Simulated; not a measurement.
# A failed many-body run on Te2Mo (2H monolayer)

Aim: the G0W0 gap of Te2Mo (2H monolayer). The first input has a fault.

Main program and level: unnamed code; G0W0 on PBE, plane waves, PAW.

## 1. Starting point

The cell holds 3 atoms: 1 Mo and 2 Te. Its edges and angles: a = 3.555 Å, b = 3.555 Å, c = 30.400 Å, α = 90.0°, β = 90.0°, γ = 120.0°. Vacuum lies along c.

The structure was relaxed with PBE. The runs that relaxed it are not among those shown. Spin-orbit coupling is left out unless a step names it. The default PAW set here is soft_1. Its files were made with PBE. The Coulomb interaction is cut off across the vacuum.

## 2. First try

input.yaml reads:

```yaml
crystal:
  lattice:
    - [3.5551949043, 0.0, 0.0]
    - [-1.7775974521, 3.0788891025, 0.0]
    - [0.0, 0.0, 30.4]
  atoms:
    - { symbol: Mo, position: [0.3333333333, 0.6666666667, 0.5] }
    - { symbol: Te, position: [0.6666666667, 0.3333333333, 0.5594649961] }
    - { symbol: Te, position: [0.6666666667, 0.3333333333, 0.4405350039] }
  periodic: [true, true, false]
kpoints:
  mp_grid: { grid: [6, 6, 1] }
hamiltonian:
  xc: pbe
  pseudopotentials: { kind: paw, paw: { folder: "./paw" } }
scf:
  occupations: { method: fixed }
gw:
  n_empty_bands: 351
  ecut_chi: 10
  qp_bands: [v2, c2]
  qp_kpoints: band_edges
  screening: { model: contour_deformation }
```

The run is started by

```sh
dft run input.yaml --threads 3 --pin off --max-ram 92160MiB --backend cuda --events-out ev --progress --plain --runs-dir out --devices 1 --max-vram 13GiB
```

Numbers of over 12 decimals in the logs are rounded to 6 here.

The log of the run:

```text
GPUs: using 1 of 1 available (devices: 1).
Engine: dft, x86_64-unknown-linux-gnu
Pseudopotentials: kind: paw
Pseudopotential: Mo, paw, valence charge 14, recommended cutoff 420 eV (normal), <dir>
Pseudopotential: Te, paw, valence charge 16, recommended cutoff 420 eV (normal), <dir>
Functional definition: PBE
  parameter kappa = 0.804
  parameter beta = 0.066725
  exchange = pbe_x(kappa = kappa, mu = beta*pi^2/3)
  correlation = pbe_c(beta = beta)
device memory: the entry about to start is reckoned to put 2.9 GiB on a device that reports 40.0 GiB free (of which the cap on the GPU budget leaves the run 13.0 GiB)
GPU FFT provider: cuFFT
GPU libraries: cuBLAS 13.8.2, cuFFT 12.4.0, cuSOLVER 12.3.4
Crystal: 3 atoms, lattice volume = 332.760 Å³
Basis set: ecut = 420 eV, 6407 PW (Γ)
Bands: 28, of which v1, the nominal top of the filled ones, is band 23 counted from 1 (22 counted from 0)
Symmetry: 12 space group operations
Space group: P-6m2 (ITA 187), of the structure as read, at distance tolerance 6.9e-5 Å
k-points: 7 of 36 (time reversal used)
Non-local potential: Mo, projectors of the file, l = 0: 3, l = 1: 2, l = 2: 2, l = 3: 1
Non-local potential: Te, projectors of the file, l = 0: 2, l = 1: 2, l = 2: 2, l = 3: 1
PAW form: soft (Blöchl's): semilocal exchange-correlation on the pseudo side does not see the compensation charge
PAW one-centre angular grid: Mo, 590 points (default); XC on 64 Gauss nodes
PAW one-centre angular grid: Te, 590 points (default); XC on 64 Gauss nodes
Initial density: superposition of atomic densities (neutral atoms: chi_scale 0, normalization atom)
Initial wavefunctions: pseudopotential atomic-orbital guess
GPU buffer pool allocated for 124416 grid points (all kernels)
GPU transforms: local potential and band sums: pruned to the plane-wave sphere, on 24×24×216
Functional: x = pbe(κ = 0.804, μ = 0.219515), c = pbe(β = 0.066725)
SCF iter   1: F=—  HF=-18917.616973 eV  |F-HF|=—  |Δ(HF+E_count)|=         —  Δρ=2.40e-2  dr2=2.65e0  ethr=3.10e-3  ⟨swp⟩=7.3  Hψ=985  notcnv=0  defer=21
preconditioner: auto → Resta (q_TF=auto, 1.962 Å⁻¹)  ε∞=2.3  [insulator: Δε(μ)=1.106 eV  Ē_g=7.584 eV  n_scr=18 (ndim 8)  ℏωp=8.6 eV  f_vac=0.739  ε∞_Penn≈2.3  vacuum switching on, ρ_ref=4.2e-3 e/Å³]
SCF iter   2: F=—  HF=-18917.308952 eV  |F-HF|=—  |Δ(HF+E_count)|=   3.08e-1  Δρ=1.58e-2  dr2=3.10e0  ethr=3.10e-3  ⟨swp⟩=4.0  Hψ=479  notcnv=0  defer=19
SCF iter   3: F=—  HF=-18917.020473 eV  |F-HF|=—  |Δ(HF+E_count)|=   2.88e-1  Δρ=9.68e-3  dr2=5.02e-1  ethr=3.10e-3  ⟨swp⟩=4.0  Hψ=333  notcnv=0  defer=20
SCF iter   4: F=—  HF=-18916.959281 eV  |F-HF|=—  |Δ(HF+E_count)|=   6.12e-2  Δρ=3.83e-3  dr2=5.68e-2  ethr=1.09e-3  ⟨swp⟩=2.7  Hψ=306  notcnv=0  defer=21
SCF iter   5: F=—  HF=-18916.954678 eV  |F-HF|=—  |Δ(HF+E_count)|=   4.60e-3  Δρ=6.53e-4  dr2=1.03e-3  ethr=1.24e-4  ⟨swp⟩=3.4  Hψ=400  notcnv=0  defer=21
SCF iter   6: F=—  HF=-18916.954613 eV  |F-HF|=—  |Δ(HF+E_count)|=   6.54e-5  Δρ=1.92e-4  dr2=7.23e-5  ethr=2.25e-6  ⟨swp⟩=4.1  Hψ=425  notcnv=0  defer=21
SCF iter   7: F=—  HF=-18916.954654 eV  |F-HF|=—  |Δ(HF+E_count)|=   4.13e-5  Δρ=7.37e-5  dr2=1.77e-5  ethr=1.57e-7  ⟨swp⟩=3.6  Hψ=421  notcnv=0  defer=21
SCF iter   8: F=—  HF=-18916.954653 eV  |F-HF|=—  |Δ(HF+E_count)|=   6.95e-7  Δρ=1.20e-5  dr2=6.17e-7  ethr=3.84e-8  ⟨swp⟩=3.0  Hψ=373  notcnv=0  defer=21
SCF iter   9: F=—  HF=-18916.954653 eV  |F-HF|=—  |Δ(HF+E_count)|=   3.61e-8  Δρ=6.01e-6  dr2=1.65e-7  ethr=2.17e-10  ⟨swp⟩=21.1  Hψ=1368  notcnv=0
SCF iter  10: F=-18916.954653 eV  HF=-18916.954653 eV  |F-HF|=5.42e-9  |Δ(HF+E_count)|=   3.64e-8  Δρ=1.24e-6  dr2=7.26e-9  ethr=2.17e-10  ⟨swp⟩=2.7  Hψ=406  notcnv=0
SCF 1 converged in 10 iterations: F = -18916.954653 eV  dr2 = 7.26e-9
[...]
device memory: the entry about to start is reckoned to put 4.0 GiB on a device that reports 38.9 GiB free (of which the cap on the GPU budget leaves the run 13.0 GiB)
NSCF: frozen V_eff on 7 k-points
[...]
device memory: the entry about to start is reckoned to put 6.3 GiB on a device that reports 38.9 GiB free (of which the cap on the GPU budget leaves the run 13.0 GiB)
NSCF: frozen V_eff on 7 k-points
G₀W₀ screening: q 1/7
[... further progress lines ...]
SCF converged after 10 iterations
Free energy (F): -18916.954653 eV
Harris-Foulkes:  -18916.954653 eV  (|F-HF|=5.42e-9)
Internal energy: -18916.954653 eV  (E = F + TS)
E sigma→0 (E₀):  -18916.954653 eV
Fermi energy:    -4.868548 eV
--- Per-component energies (eV) ---
  E_band       = -1360.266572
  E_kinetic    = 766.196371
  E_local      = -104852.168487  (includes V_loc(G=0)·N_el)
  E_nonlocal   = 282.394428
  E_hartree    = 51910.062357
  E_xc         = -420.260122
  E_vxc        = -422.434818  (∫ρ·V_xc dr)
  E_paw        = -12556.117815  (= ΣΔE_a)
  E_vpaw       = -954.374567  (= ΣTr[D̂ρ^β])
  E_aug_tail   = 0.000227  (compensation charges beyond the density's cutoff)
  E_ewald      = 45952.938387
  E_smearing   = -0.000000  (= −TS)
  E_closure    = -0.000000  (closes the sum)
  Σ components = -18916.954653   (vs F -18916.954653, Δ=0.00e0)
--- Band table (eV; the first three rows and the last of 7) ---
  k-point 0: bands = [... 19 lower, -6.5065, -5.7414, -5.7414, -5.3201, -1.8288 (-1.8288°), -1.8288 (-1.8288°), -1.5578, -1.5578, ... 1 higher]
  k-point 1: bands = [... 19 lower, -6.2119, -6.1746, -5.6895, -5.4117, -2.9211, -2.7116, -2.2269, -1.5689, ... 1 higher]
  k-point 2: bands = [... 19 lower, -6.8528, -6.3079, -5.8112, -5.5521, -3.3991, -3.1470, -2.2450, -1.2978, ... 1 higher]
  k-point 6: bands = [... 19 lower, -7.7804, -7.7752, -6.5922, -4.8685, -3.7930, -2.9893, -2.3711, -0.8665, ... 1 higher]
  ° read free of the cell's end (the report's vacuum.weakly_bound_levels)
--- G₀W₀: contour deformation, 7 samples at zero and on the imaginary axis and 2 off it, 36 q-points, 351 empty bands' worth ---
  eigenvalues of the whole cell's RPA ε∞ on this k-mesh (on a slab, of 1 + 4πα/V) = 1.2009, 5.7336, 5.7336; static W/v taken at q = 0 is 0.378469
  gw.qp_kpoints: band_edges: 7 of 7 stored k-points solved, in 1 pass; an edge of the gap read off the rows below is read off those points alone
  `?` marks the rows in doubt; gw_qp.tsv's column doubts and the gw_qp event give each row's grounds
    ik  band        ε_KS         Σx   Σc(E_QP)       V_xc       Z   E_QP_lin       E_QP  E_QP is
     0    22     -5.7414   -19.6387     1.6576   -18.7591  0.7339    -4.9828    -4.9633  root
     0    23     -5.3201   -17.8394     1.4104   -17.0519  0.7235    -4.7102    -4.6971  root
     0    24     -1.8288   -12.5412    -3.0669   -16.7715  0.7246    -0.6902    -0.6655  root ?
     0    25     -1.8288   -12.5412    -3.0669   -16.7715  0.7246    -0.6902    -0.6655  root ?
     1    22     -5.6895   -16.0750     1.8813   -14.3989  0.7463    -5.4860    -5.4843  root
     1    23     -5.4117   -18.2594     1.4924   -17.4432  0.7221    -4.7509    -4.7354  root
     1    24     -2.9211   -12.4284    -3.1788   -16.5644  0.7312    -1.8412    -1.9639  root ?
     1    25     -2.7116   -13.1600    -3.0567   -17.4275  0.7438    -1.4764    -1.5008  root
     2    22     -5.8112   -17.7359     1.7055   -16.6853  0.7152    -5.1733    -5.1563  root
     2    23     -5.5521   -18.0097     1.8155   -16.7521  0.7338    -5.0057    -4.9943  root
     2    24     -3.3991   -13.6829    -3.1863   -18.0723  0.7259    -2.1618    -2.1960  root
     2    25     -3.1470   -14.3001    -2.9670   -18.4787  0.7289    -1.8966    -1.9354  root
     3    22     -5.5983   -16.6143     1.6269   -15.4976  0.7298    -5.0978    -5.0881  root
     3    23     -5.1876   -16.7336     1.6874   -15.4289  0.7500    -4.8101    -4.8049  root
     3    24     -3.4745   -15.8539    -3.1312   -20.3979  0.7228    -2.0241    -2.0618  root
     3    25     -3.1451   -14.9271    -3.6153   -19.8704  0.7105    -1.7451    -1.8172  root
     4    22     -5.6915   -16.3270     2.0123   -14.5051  0.7460    -5.5026    -5.5011  root
[...]
4    24     -3.5592   -12.8668    -2.9363   -16.7898  0.7374    -2.4454    -2.5725  root ?
[...]
5    25     -3.1128   -14.9118    -3.4966   -19.7319  0.7172    -1.7279    -1.7893  root
     6    22     -6.5922   -18.2858     2.4781   -16.1489  0.7117    -6.2575    -6.2510  root
     6    23     -4.8685   -18.2859     0.9992   -18.1093  0.7276    -4.0644    -4.0460  root
     6    24     -3.7930   -15.2986    -2.9527   -19.5793  0.7246    -2.3957    -2.4651  root
     6    25     -2.9893   -12.8837    -3.1213   -17.1973  0.7410    -1.7786    -1.7970  root
```

The job ended after 35 s (1 × NVIDIA H100 80GB HBM3 (shared by 6 runs) with 3 threads of AMD EPYC 7R13 (Zen 3), shared host; peak memory 1.5 GiB).

**What went wrong?**

The run ended normally, though the input holds a fault or crude settings.

The fault: screening cutoff of a few eV. Such a cutoff keeps only a few plane waves in the dielectric matrix, so local fields and the Coulomb hole are lost.

It printed a gap of 1.47 eV, which is an artefact of the settings.

## 3. A better input

Now the one-shot GW correction: screening in the RPA, then the self-energy of the levels asked for.

input.yaml: that of step 2 with these lines changed.

```diff
@@ -18,4 +18,4 @@
 gw:
-  n_empty_bands: 351
-  ecut_chi: 10
+  n_empty_bands: 405
+  ecut_chi: 66.0
   qp_bands: [v2, c2]
```

The log of the run:

```text
GPUs: using 1 of 1 available (devices: 1).
[...]
GPU FFT provider: cuFFT
GPU libraries: cuBLAS 13.8.2, cuFFT 12.4.0, cuSOLVER 12.3.4
Crystal: 3 atoms, lattice volume = 332.760 Å³
Basis set: ecut = 420 eV, 6407 PW (Γ)
Bands: 28, of which v1, the nominal top of the filled ones, is band 23 counted from 1 (22 counted from 0)
[... 1 set-up line as in the run before ...]
[...]
k-points: 7 of 36 (time reversal used)
[...]
GPU buffer pool allocated for 124416 grid points (all kernels)
[...]
SCF iter   1: F=—  HF=-18917.616973 eV  |F-HF|=—  |Δ(HF+E_count)|=         —  Δρ=2.40e-2  dr2=2.65e0  ethr=3.10e-3  ⟨swp⟩=7.3  Hψ=985  notcnv=0  defer=21
[...]
SCF iter  10: F=-18916.954653 eV  HF=-18916.954653 eV  |F-HF|=5.42e-9  |Δ(HF+E_count)|=   3.64e-8  Δρ=1.24e-6  dr2=7.26e-9  ethr=2.17e-10  ⟨swp⟩=2.7  Hψ=406  notcnv=0
SCF 1 converged in 10 iterations: F = -18916.954653 eV  dr2 = 7.26e-9
[...]
0    22     -5.7414   -19.6387     1.0053   -18.7591  0.6940    -5.6163    -5.6157  root
     0    23     -5.3201   -17.8394     0.8118   -17.0519  0.6861    -5.2958    -5.2957  root
     0    24     -1.8288   -12.5412    -3.7601   -16.7715  0.6881    -1.3411    -1.3586  root
     0    25     -1.8288   -12.5412    -3.7601   -16.7715  0.6881    -1.3411    -1.3586  root
     1    22     -5.6895   -16.0750     1.3839   -14.3989  0.7166    -5.9858    -5.9817  root
     1    23     -5.4117   -18.2594     0.8658   -17.4432  0.6836    -5.3621    -5.3620  root
     1    24     -2.9211   -12.4284    -3.6738   -16.5644  0.6933    -2.4443    -2.4589  root
     1    25     -2.7116   -13.1600    -3.6881   -17.4275  0.7074    -2.1119    -2.1322  root
[...]
6    22     -6.5922   -18.2858     1.9783   -16.1489  0.6768    -6.7523    -6.7508  root
     6    23     -4.8685   -18.2859     0.2991   -18.1093  0.6847    -4.7466    -4.7461  root
     6    24     -3.7930   -15.2986    -3.6490   -19.5793  0.6796    -3.1391    -3.1614  root
     6    25     -2.9893   -12.8837    -3.7425   -17.1973  0.7030    -2.3992    -2.4182  root
[key lines of the parts left out:]
SCF converged after 10 iterations
Free energy (F): -18916.954653 eV
Fermi energy:    -4.868548 eV
```

Run time: 37 s. Hardware: 1 × NVIDIA H100 80GB HBM3 (shared by 6 runs) with 3 threads; peak memory 1.7 GiB; 26 s of CPU time.

Numbers from this step:

```yaml
bands_summed: 428
plane_waves_in_the_screening_matrix: 419
q_points_in_the_mesh: 36
g0w0_gap_on_the_mesh: 1.585 eV
k_of_the_valence_top: 0.3333, 0.3333, 0
k_of_the_conduction_bottom: 0.3333, 0.3333, 0
starting_gap_on_the_mesh: 1.076 eV
z_at_the_valence_top: 0.6847
z_at_the_conduction_bottom: 0.6796
least_direct_g0w0_gap_on_the_computed_points: 1.585 eV
```

The gap on the mesh goes from 1.08 eV to 1.58 eV, a correction of +0.51 eV. Between the two edge states, bare exchange in place of the xc potential would open the gap by 4.46 eV, and correlation takes back 3.95 eV.

## 4. Results

| Item | Value |
| --- | --- |
| first try | converged after 35 s |
| better run | G0W0 gap on the mesh 1.58 eV (6×6×1 mesh, 405 empty bands, screening to 66 eV) |

The second run differs in: empty bands and screening cutoff (eV). Bands and cutoff are finite, so the gap is not at the basis limit. The miss can reach some tenths of an eV and take either sign; the mesh is an error of its own. The mesh in the plane is coarse for a sheet; gap and any exciton binding can still move on denser ones. The many-body steps are scalar-relativistic: spin-orbit coupling is not in them.

[Paths, hosts, dates, memory and timing lines, banners, echoed tables and standing remarks are left out of the program output.]

[Logs are printed without paths, hosts, clocks, repeated set-up lines and the standing remarks that a program may print on its own settings, such as how far it seeks lower states.]

[Runs of the session that timed out or met a known fault of the program may be left out.]

[Cells called generated may have been cut or substituted from an entry of the Crystallography Open Database or the Materials Project.]

[Hosts, paths, dates, database ids (printed as entryN), source tags and the programs' standing remarks are cut or masked in the printed files.]
